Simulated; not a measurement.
# Simulated STM of 2H-TaSTe, 3 layers, AA, part 2 of 3

What would an STM show on 2H-TaSTe, 3 layers, AA at several biases?

Plane-wave DFT, LDA, built-in PAW (the session's first sound run).

So far. Step 2 (Relaxation): The lattice constant a goes from 3.657 to 3.446 Å.

### Step 3. Images and spectra

This step: plane-wave DFT, LDA, built-in PAW; Tersoff-Hamann images.

In the Tersoff-Hamann model the current follows the density of the states between the Fermi level and the bias, at the tip's place. That density is a faint tail, so the mesh is dense, empty bands are added and converged tightly, and narrow windows give the spectrum.

The cell differs from the one that the last finished run ended in (c 64.845 → 34.271 Å).

input.yaml reads:

```yaml
crystal:
  lattice:
    - [3.4458859055, 0.0, 0.0]
    - [-1.7229429528, 2.9842247327, 0.0]
    - [0.0, 0.0, 34.27128894]
  atoms:
    - { symbol: Te, position: [0.3333333333, 0.6666666667, 0.2480210188] }
    - { symbol: Ta, position: [0.0, 0.0, 0.3043978315] }
    - { symbol: S, position: [0.3333333333, 0.6666666667, 0.3452433693] }
    - { symbol: Te, position: [0.3333333333, 0.6666666667, 0.4513132085] }
    - { symbol: Ta, position: [0.0, 0.0, 0.5077256596] }
    - { symbol: S, position: [0.3333333333, 0.6666666667, 0.5486182147] }
    - { symbol: Te, position: [0.3333333333, 0.6666666667, 0.6547010337] }
    - { symbol: Ta, position: [0.0, 0.0, 0.7111360718] }
    - { symbol: S, position: [0.3333333333, 0.6666666667, 0.7519789812] }
kpoints:
  mp_grid: { grid: [18, 18, 1] }
hamiltonian:
  xc: lda
scf:
  occupations: { method: fermi_dirac, width: 0.05 }
  convergence: { dr2_threshold: 1.0e-09 }
  n_extra_bands: 16
efield:
  axis: 3
  dipole_correction: true
  ramp_position: 0.97
  ramp_width: 0.06
output:
  band_densities:
    - { e_range: [-0.8, 0] }
    - { e_range: [-2.0, 0] }
    - { e_range: [-3.0, 0] }
    - { e_range: [0, 0.8] }
    - { e_range: [0, 2.0] }
    - { e_range: [0, 3.0] }
    - { e_range: [-3.0, -2.8] }
    - { e_range: [-2.8, -2.6] }
    - { e_range: [-2.6, -2.4] }
    - { e_range: [-2.4, -2.2] }
    - { e_range: [-2.2, -2.0] }
    - { e_range: [-2.0, -1.8] }
    - { e_range: [-1.8, -1.6] }
    - { e_range: [-1.6, -1.4] }
    - { e_range: [-1.4, -1.2] }
    - { e_range: [-1.2, -1.0] }
    - { e_range: [-1.0, -0.8] }
    - { e_range: [-0.8, -0.6] }
    - { e_range: [-0.6, -0.4] }
    - { e_range: [-0.4, -0.2] }
    - { e_range: [-0.2, 0.0] }
    - { e_range: [0.0, 0.2] }
    - { e_range: [0.2, 0.4] }
    - { e_range: [0.4, 0.6] }
    - { e_range: [0.6, 0.8] }
    - { e_range: [0.8, 1.0] }
    - { e_range: [1.0, 1.2] }
    - { e_range: [1.2, 1.4] }
    - { e_range: [1.4, 1.6] }
    - { e_range: [1.6, 1.8] }
    - { e_range: [1.8, 2.0] }
    - { e_range: [2.0, 2.2] }
    - { e_range: [2.2, 2.4] }
    - { e_range: [2.4, 2.6] }
    - { e_range: [2.6, 2.8] }
    - { e_range: [2.8, 3.0] }
  band_residual_tolerance: 0.0001
  dos: { projected: true, e_range: [-5, 4] }
  write_potential: true
  write_density: true
  volumetric_format: npy
```

Command:

```
> dft run input.yaml --threads 4 --pin off --max-ram 12288MiB --backend cpu --events-out ev --progress --plain --runs-dir out
```

Numbers of over 12 decimals in the logs are rounded to 6 here.

What it wrote:

```text
[...]
Crystal: 9 atoms, lattice volume = 352.422 Å³
Basis set: ecut = 420 eV, 6835 PW (Γ)
Bands: 69, of which v1, the nominal top of the filled ones, is band 53 counted from 1 (52 counted from 0)
Symmetry: 6 space group operations
[...]
k-points: 37 of 324 (time reversal used)
[...]
SCF iter   1: F=—  HF=-52144.194940 eV  |F-HF|=—  |Δ(HF+E_count)|=         —  Δρ=8.55e-3  dr2=8.63e0  ethr=1.77e-3  p=-0.026 e·Å  D=-1.36e-2 V/Å  ΔV_dip=0.47 eV  dr2_dipole=5.74e0  V_vac-E_F(+/−)=5.28/4.81 eV  ⟨swp⟩=7.7  Hψ=11682  notcnv=0  defer=98
efield: sawtooth ramp at fractional position 0.9700 (set: `efield.ramp_position`, or a place that a band, a saddle search or an elastic batch's reference lends), width 0.0600; the density the first Hamiltonian is built on has a dipole p = -0.026 e·Å; the dipole correction subtracts the counter field D = -1.36e-2 V/Å, which shifts the + side's vacuum level by +0.47 eV against the − side's; the planar-averaged density in the ramp window peaks in size at 5.2e-5 e/Å³
[...]
SCF iter   2: F=—  HF=-52144.114558 eV  |F-HF|=—  |Δ(HF+E_count)|=   8.04e-2  Δρ=2.61e-3  dr2=4.96e-1  ethr=1.77e-3  p=-0.030 e·Å  D=-1.56e-2 V/Å  ΔV_dip=0.53 eV  dr2_dipole=4.09e-1  V_vac-E_F(+/−)=5.66/5.13 eV  ⟨swp⟩=1.1  Hψ=2967  notcnv=0  defer=170
[...]
SCF iter  13: F=-52144.104189 eV  HF=-52144.104189 eV  |F-HF|=2.40e-10  |Δ(HF+E_count)|=  1.24e-10  Δρ=1.33e-7  dr2=3.01e-10  ethr=1.00e-12  p=-0.029 e·Å  D=-1.48e-2 V/Å  ΔV_dip=0.51 eV  dr2_dipole=6.57e-11  V_vac-E_F(+/−)=5.61/5.10 eV  ⟨swp⟩=2.6  Hψ=4850  notcnv=0
SCF 1 converged in 13 iterations: F = -52144.104189 eV  dr2 = 3.01e-10
[...]
SCF converged after 13 iterations
Free energy (F): -52144.104189 eV
[...]
Internal energy: -52144.015347 eV  (E = F + TS)
E sigma→0 (E₀):  -52144.059768 eV
Entropy (-TS):   -0.088842 eV (-9.871 meV/atom)
Fermi energy:    4.052151 eV
Dipole field:    D = -0.014810 V/Å  (p = -0.028845 e·Å, saw-weighted, corrected)
Work function:   Φ+ = 5.6084 eV   Φ− = 5.1008 eV
Levels:          The Fermi level and band energies are counted from a zero that moves with the ramp; work functions are not
[...]
--- Band table (eV; the first three rows and the last of 37) ---
  k-point 0: bands = [... 49 lower, 3.7178, 3.7178, 4.8333, 5.0642, 5.2723, 7.2180, 7.2180, 7.2488, ... 12 higher]
  k-point 1: bands = [... 49 lower, 3.6605, 3.6714, 4.8128, 5.0182, 5.2016, 7.1457, 7.1799, 7.2301, ... 12 higher]
  k-point 2: bands = [... 49 lower, 3.5495, 3.5605, 4.7120, 4.8588, 4.9864, 6.8292, 6.8927, 6.9498, ... 12 higher]
  k-point 36: bands = [... 49 lower, 2.4422, 2.7923, 4.3104, 4.3409, 4.3753, 5.8648, 5.8848, 5.9075, ... 12 higher]
--- Band densities, each state counted as filled ---
  window                                       electrons  max residual (eV)  cut levels
  e_range: [-0.8, 0]                            5.222222             5.8e-6           0
  e_range: [-2, 0]                             13.641975             5.8e-6           0
  e_range: [-3, 0]                             17.925926             5.8e-6           0
  e_range: [0, 0.8]                             2.598765             4.6e-5           0
  e_range: [0, 2]                               3.574074             4.6e-5           0
  e_range: [0, 3]                              11.703704             4.6e-5           0
  e_range: [-3, -2.8]                           1.925926             1.1e-6           0
  e_range: [-2.8, -2.6]                         0.561728             1.1e-6           0
  e_range: [-2.6, -2.4]                         0.481481             1.2e-6           0
  e_range: [-2.4, -2.2]                         0.672840             1.1e-6           0
  e_range: [-2.2, -2]                           0.641975             1.2e-6           0
  e_range: [-2, -1.8]                           1.574074             1.4e-6           0
  e_range: [-1.8, -1.6]                         1.407407             1.4e-6           0
  e_range: [-1.6, -1.4]                         1.592593             1.3e-6           0
  e_range: [-1.4, -1.2]                         1.290123             1.4e-6           0
  e_range: [-1.2, -1]                           1.444444             1.5e-6           0
  e_range: [-1, -0.8]                           1.111111             1.3e-6           0
  e_range: [-0.8, -0.6]                         1.111111             1.4e-6           0
  e_range: [-0.6, -0.4]                         1.148148             2.0e-6           0
  e_range: [-0.4, -0.2]                         0.703704             1.8e-6           0
  e_range: [-0.2, 0]                            2.259259             5.8e-6           0
  e_range: [0, 0.2]                             1.629630             4.6e-5           0
  e_range: [0.2, 0.4]                           0.444444             4.3e-5           0
  e_range: [0.4, 0.6]                           0.259259             3.7e-5           0
  e_range: [0.6, 0.8]                           0.265432             3.1e-5           0
  e_range: [0.8, 1]                             0.148148             3.2e-5           0
  e_range: [1, 1.2]                             0.080247             2.8e-5           0
  e_range: [1.2, 1.4]                           0.006173             8.7e-6           0
  e_range: [1.4, 1.6]                           0.000000                  -           0
  e_range: [1.6, 1.8]                           0.000000                  -           0
  e_range: [1.8, 2]                             0.740741             3.2e-5           0
  e_range: [2, 2.2]                             1.518519             3.4e-5           0
  e_range: [2.2, 2.4]                           1.666667             3.4e-5           0
  e_range: [2.4, 2.6]                           1.111111             3.4e-5           0
  e_range: [2.6, 2.8]                           1.111111             3.0e-5           0
  e_range: [2.8, 3]                             2.722222             3.3e-5           0
```

It took 48 s on 4 threads of Arm Neoverse V1, shared host; peak memory 1.4 GiB.

In the SCF lines HF is the Harris–Foulkes energy and dr2 the Hartree energy of the density residual, in eV; the loop may stop once dr2 is under the threshold and the program's other checks hold. Hψ counts applications of the Hamiltonian.

This step gave:

| Item | Value |
| --- | --- |
| energy at zero smearing | -52144.0598 eV |
| work function, upper face | 5.608 eV |
| work function, lower face | 5.101 eV |
| dipole along the normal | -0.02884 e·Å |
| decay constant at -0.8 V | 1.469 Å⁻¹ |
| decay constant at -2 V | 1.513 Å⁻¹ |
| decay constant at -3 V | 1.507 Å⁻¹ |
| decay constant at +0.8 V | 1.169 Å⁻¹ |
| decay constant at +2 V | 1.140 Å⁻¹ |
| decay constant at +3 V | 1.086 Å⁻¹ |
| step between the vacuum levels | 0.5076 eV |

Tip height over the top atom over a1 and a2. Constant current at the density 2.165e-04 e/Å^3, sample bias +0.8 V.

Ten even steps from '0' (2.07 Å) to '9' (2.74 Å):
```
001244567777777765442100
112455677888887765542110
224566788888888766542211
345667889999988766543212
345678899999988765433223
456788999999988765433233
567889999999988765433334
677899999999987765433345
678899999999887654433445
678899999998876654434456
778899999988776544334456
778899999887765543334556
778888888877655433334556
677888887766554333334556
677777777665543333334556
666666666554433333334455
555665555444333333334445
445554444443333333334444
344443333333333333333333
322233333344444444433333
211222233444555544433222
101112334455555554433211
000123345566666655433210
001233456667776665433210
```
Columns: a1 from 0 to 0.958; rows upwards: a2 from 0 to 0.958.

Tip height over the top atom over a1 and a2. Constant current at the density 2.239e-05 e/Å^3, sample bias +3 V.

Ten even steps from '_' (3.95 Å) to '@' (4.06 Å):
```
______..::--====++************++====--::..______
____..::--==++++**##########**++++==--::..______
....::--==++****####%%%%####****++==--::....____
..::--==++**####%%%%%%%%%%####**++==--::........
::--==++**##%%%%@@@@@@@@%%%%##**++==--::........
--==++**##%%%%@@@@@@@@@@%%%%##**++==--::......::
--==++**##%%@@@@@@@@@@@@%%##**++==----::::::::--
==++**##%%@@@@@@@@@@@@@@%%##**++==--::::::::::--
++**####%%@@@@@@@@@@@@%%####**++==--::::::::--==
++**##%%%%@@@@@@@@@@%%%%##**++==----::::::----==
++**##%%%%@@@@@@@@%%%%##**++====--::::::::--====
++**####%%%%%%%%%%####**++++==----::::::----==++
++**######%%%%######**++++==----::::::::----==++
++******######******++====----::::::::::----====
++++++********++++++====----::::::::::::----====
====++++++++++======------::::::::::::::------==
--============--------::::::::::::::::::::------
----------------::::::::::::::::::::::::::::::--
::::::::::::::::::::::::::::::::::::::::::::::::
..............::::::::::----------::::::::::....
..____........::::::----------------::::::......
________......::::----==========----::::......__
________....::----======++++======----::....____
______....::----==++++++++++++++==----::....____
```
Columns: a1 from 0 to 0.958; rows upwards: a2 from 0 to 0.958.

Tip height over the top atom over a1 and a2. Constant current at the density 3.282e-04 e/Å^3, sample bias -2 V.

Ten even steps from '0' (1.93 Å) to '9' (2.79 Å):
```
001345667778877766543100
113456778888888776543110
234567788888888776543211
345677889999988776543212
456778899999988776543223
567788999999988776543234
567889999999988765433334
678899999999988765433345
678899999999887665433456
778899999998877654434456
788899999988876554334556
788899999888766543334566
778888888877665433334566
778888888776654333334566
677777777665543333334556
667777766655433333334556
566666655544333333334455
555555544443333333334444
444444433333333333333334
333333333344444444433333
211222233445555554433222
101112334555666555433211
000123445666666665443210
001234556677777665543210
```
Columns: a1 from 0 to 0.958; rows upwards: a2 from 0 to 0.958.

Tip height over the top atom over a1 and a2. Constant current at the density 3.360e-06 e/Å^3, sample bias -2 V.

Ten even steps from '0' (3.75 Å) to '9' (4.16 Å):
```
001234566777777665432100
012345677888887765432100
123456778888887765432111
234567888999888765432212
345678899999988765432222
456788999999988765433333
567789999999987765433334
667889999999887665443445
678899999999887655444455
778899999998877655444556
778899999988776554444556
778889998887766554445566
778888888877665544445566
777788877776655544455566
667777776665555444455556
666666666555544444445555
555555555554444444444555
444444444444444444444444
333333334444445544444433
222222333444555554443332
111122334455555555443322
000112334555666555433211
000122345566666655432210
000123456677777665432100
```
Columns: a1 from 0 to 0.958; rows upwards: a2 from 0 to 0.958.

Density over a1 and a2. Constant height 4 Å over the top atom, sample bias -3 V.

Values in units of 1e-6 e/Å³, 12 rows by 16 columns, each cell a mean:
```
3.0 3.2 3.6 4.1 4.6 5.1 5.5 5.6 5.6 5.4 4.9 4.5 3.9 3.4 3.1 2.9
3.3 3.7 4.3 4.9 5.5 6.0 6.3 6.3 6.1 5.7 5.1 4.5 3.9 3.5 3.2 3.1
3.9 4.4 5.1 5.7 6.4 6.7 6.8 6.7 6.3 5.8 5.1 4.5 3.9 3.6 3.4 3.5
4.6 5.1 5.8 6.4 6.9 7.1 7.0 6.8 6.2 5.6 4.9 4.4 3.9 3.7 3.8 4.0
5.0 5.6 6.2 6.6 7.0 7.0 6.8 6.4 5.8 5.2 4.6 4.2 3.9 3.9 4.1 4.4
5.3 5.7 6.2 6.5 6.6 6.5 6.2 5.8 5.2 4.8 4.3 4.1 4.0 4.0 4.3 4.7
5.1 5.5 5.7 5.9 5.8 5.7 5.4 5.0 4.6 4.3 4.1 4.0 4.0 4.1 4.4 4.7
4.7 4.9 5.0 5.0 4.9 4.8 4.6 4.4 4.2 4.0 3.9 3.9 4.0 4.1 4.3 4.5
4.1 4.2 4.2 4.2 4.1 4.1 4.0 4.0 4.0 3.9 3.9 3.9 4.0 4.0 4.0 4.1
3.5 3.5 3.5 3.5 3.6 3.7 3.9 4.0 4.1 4.1 4.1 4.0 3.9 3.8 3.7 3.6
3.1 3.0 3.1 3.3 3.6 3.8 4.1 4.3 4.4 4.5 4.3 4.2 3.9 3.6 3.4 3.2
2.9 2.9 3.2 3.5 3.9 4.3 4.7 4.9 5.0 4.9 4.7 4.3 3.9 3.5 3.1 2.9
```
Columns: a1 from 0 to 0.958; rows upwards: a2 from 0 to 0.958.

Local density of states 4 A over the top atom against energy, zero at the Fermi level; values in e/(Å³ eV):

| energy (eV) | mean over the cell | over S (atom 9) | over Ta (atom 8) |
| --- | --- | --- | --- |
| -2.90 | 6.5e-7 | 9.0e-7 | 6.1e-7 |
| -2.70 | 7.0e-7 | 8.4e-7 | 6.5e-7 |
| -2.50 | 1.3e-6 | 1.6e-6 | 1.2e-6 |
| -2.30 | 7.0e-7 | 1.0e-6 | 5.7e-7 |
| -2.10 | 2.7e-6 | 3.2e-6 | 2.4e-6 |
| -1.90 | 1.5e-6 | 2.7e-6 | 7.5e-7 |
| -1.70 | 3.1e-6 | 4.8e-6 | 2.1e-6 |
| -1.50 | 2.4e-6 | 4.6e-6 | 1.1e-6 |
| -1.30 | 1.7e-6 | 3.0e-6 | 8.9e-7 |
| -1.10 | 1.8e-6 | 3.2e-6 | 8.9e-7 |
| -0.90 | 1.9e-7 | 2.4e-7 | 1.3e-7 |
| -0.70 | 1.2e-8 | 9.1e-9 | 1.1e-8 |
| -0.50 | 1.1e-6 | 1.7e-6 | 3.7e-7 |
| -0.30 | 1.5e-6 | 2.3e-6 | 5.6e-7 |
| -0.10 | 3.7e-6 | 5.6e-6 | 1.7e-6 |
| 0.10 | 3.4e-6 | 4.9e-6 | 2.2e-6 |
| 0.30 | 4.2e-6 | 5.4e-6 | 3.4e-6 |
| 0.50 | 7.9e-6 | 9.4e-6 | 7.0e-6 |
| 0.70 | 1.8e-5 | 2.0e-5 | 1.7e-5 |
| 0.90 | 1.1e-5 | 1.3e-5 | 1.1e-5 |
| 1.10 | 3.2e-6 | 3.6e-6 | 3.0e-6 |
| 1.30 | 3.0e-7 | 3.2e-7 | 2.8e-7 |
| 1.50 | 0 | 0 | 0 |
| 1.70 | 0 | 0 | 0 |
| 1.90 | 6.7e-6 | 7.9e-6 | 6.0e-6 |
| 2.10 | 2.0e-5 | 2.4e-5 | 1.7e-5 |
| 2.30 | 1.6e-5 | 2.0e-5 | 1.5e-5 |
| 2.50 | 1.0e-5 | 1.2e-5 | 9.8e-6 |
| 2.70 | 2.9e-6 | 3.2e-6 | 2.6e-6 |
| 2.90 | 7.2e-6 | 7.6e-6 | 6.4e-6 |

States from 0 to 0.8 eV. The planar mean of the window's density by height over the top atom:

| height over the top atom (Å) | planar mean of the window's density (e/Å³) |
| --- | --- |
| 1.50 | 0.00213 |
| 1.75 | 0.00120 |
| 2.00 | 6.8e-4 |
| 2.25 | 3.8e-4 |
| 2.50 | 2.2e-4 |
| 2.75 | 1.2e-4 |
| 3.00 | 6.9e-5 |
| 3.25 | 3.9e-5 |
| 3.50 | 2.2e-5 |
| 3.75 | 1.2e-5 |
| 4.00 | 6.7e-6 |
| 4.25 | 3.7e-6 |
| 4.50 | 2.1e-6 |
| 4.75 | 1.2e-6 |
| 5.00 | 6.4e-7 |
| 5.25 | 3.6e-7 |
| 5.50 | 2.0e-7 |
| 5.75 | 1.1e-7 |
| 6.00 | 6.2e-8 |
| 6.25 | 3.5e-8 |
| 6.50 | 1.9e-8 |
| 6.75 | 1.1e-8 |

Projected DOS per atom over height of the atomic layer and energy from the Fermi level. Layers: Te Ta S Te Ta S Te Ta S from below.

Ten even steps from '_' (0.00 states/eV) to '@' (2.87 states/eV), each cell a mean:
```
..**::..**::..**::
__==..__==....==::
::@@..::@@..::@@..
..==__..==__..--__
::++__..++__::++__
__________________
__________________
__________________
__..____..____..__
..**....**....**..
__--____--____--__
::--__----__::--__
--::..==::..--::..
++::::::..__++::::
--....==....::....
..____..____..____
..........::..::::
::==##::==##::--%%
....::....--....--
::::++::::==::::==
::::--::::--::..::
::::::::::::::::--
```
Columns: height of the atomic layer (Å) from 8.5 to 25.8 (not evenly spaced); rows upwards: energy from the Fermi level (eV) from -4.97 to 3.92.

Band density in the ca plane at fractional y = 0.667, with atoms of Te and S within 0.2 Å of it.

Ten steps, logarithmic in the rise over the least value, from '0' (0.00 × 1e-2 Å⁻³) to '9' (8.97 × 1e-2 Å⁻³), each cell a mean:
```
00000000001235666778998654321123566777899865
00000000001134556678998654321123456667899865
00000000001246777788987665432124677778898766
00000000001357888888876777643235788888887677
00000000001356777776667778863235777777666777
00000000001234676432357739974224567644235773
00000000001245676654457769864235667665445776
00000000001357888877766778753235788888776677
00000000001356888888887666542235788888888766
```
Columns run along c (16.0 Å, from fractional 0.09 to 0.56 of the cell), rows up along a (3.4 Å). Atoms in or near the plane, at fractional coordinates: Te at (0.25, 0.33), S at (0.35, 0.33), Te at (0.45, 0.33), S at (0.55, 0.33).

Band density in the ca plane at fractional y = 0.667, with atoms of Te and S within 0.2 Å of it.

Values in Å⁻³, 5 rows by 16 columns, each cell a mean:
```
0.00 0.00 0.00 0.00 0.00 0.01 0.03 0.06 0.08 0.10 0.02 0.01 0.01 0.03 0.06 0.08
0.00 0.00 0.00 0.00 0.00 0.01 0.07 0.10 0.10 0.08 0.04 0.02 0.01 0.07 0.10 0.10
0.00 0.00 0.00 0.00 0.00 0.04 0.17 0.10 0.09 0.06 0.10 0.11 0.04 0.17 0.10 0.09
0.00 0.00 0.00 0.00 0.00 0.05 0.17 0.09 0.08 0.06 0.10 0.15 0.05 0.17 0.09 0.08
0.00 0.00 0.00 0.00 0.00 0.02 0.12 0.12 0.11 0.06 0.07 0.04 0.02 0.12 0.12 0.11
```
Columns run along c (16.0 Å, from fractional 0.04 to 0.51 of the cell), rows up along a (3.4 Å). Atoms in or near the plane, at fractional coordinates: Te at (0.25, 0.33), S at (0.35, 0.33), Te at (0.45, 0.33).

Band density in the ca plane at fractional y = 0.667, with atoms of Te and S within 0.2 Å of it.

Values in Å⁻³, 5 rows by 16 columns, each cell a mean:
```
0.00 0.00 0.00 0.00 0.00 0.01 0.04 0.08 0.11 0.12 0.03 0.01 0.01 0.04 0.08 0.11
0.00 0.00 0.00 0.00 0.00 0.02 0.09 0.13 0.13 0.10 0.07 0.03 0.02 0.09 0.13 0.13
0.00 0.00 0.00 0.00 0.00 0.05 0.19 0.13 0.12 0.08 0.17 0.14 0.05 0.19 0.13 0.11
0.00 0.00 0.00 0.00 0.00 0.06 0.19 0.11 0.10 0.08 0.14 0.18 0.06 0.19 0.11 0.10
0.00 0.00 0.00 0.00 0.00 0.03 0.14 0.16 0.13 0.09 0.12 0.06 0.03 0.14 0.16 0.13
```
Columns run along c (16.0 Å, from fractional 0.04 to 0.51 of the cell), rows up along a (3.4 Å). Atoms in or near the plane, at fractional coordinates: Te at (0.25, 0.33), S at (0.35, 0.33), Te at (0.45, 0.33).

By hand: a state at energy E under a flat barrier decays with κ = 0.512 √(barrier in eV) Å⁻¹. For the window at +0.8 V the mean barrier is 5.61 − (+0.40) = 5.21 eV, so κ = 1.17 Å⁻¹ for states at the zone centre; the fit gives 1.17 Å⁻¹. The two agree.

Over the biases and setpoints the corrugation runs from 0.11 to 0.86 Å.

(Continued in part 3 of 3.)

[Logs are printed without paths, hosts, clocks, repeated set-up lines and the standing remarks that a program may print on its own settings, such as how far it seeks lower states.]

[Hosts, paths, dates, database ids (printed as entryN), source tags and the programs' standing remarks are cut or masked in the printed files.]
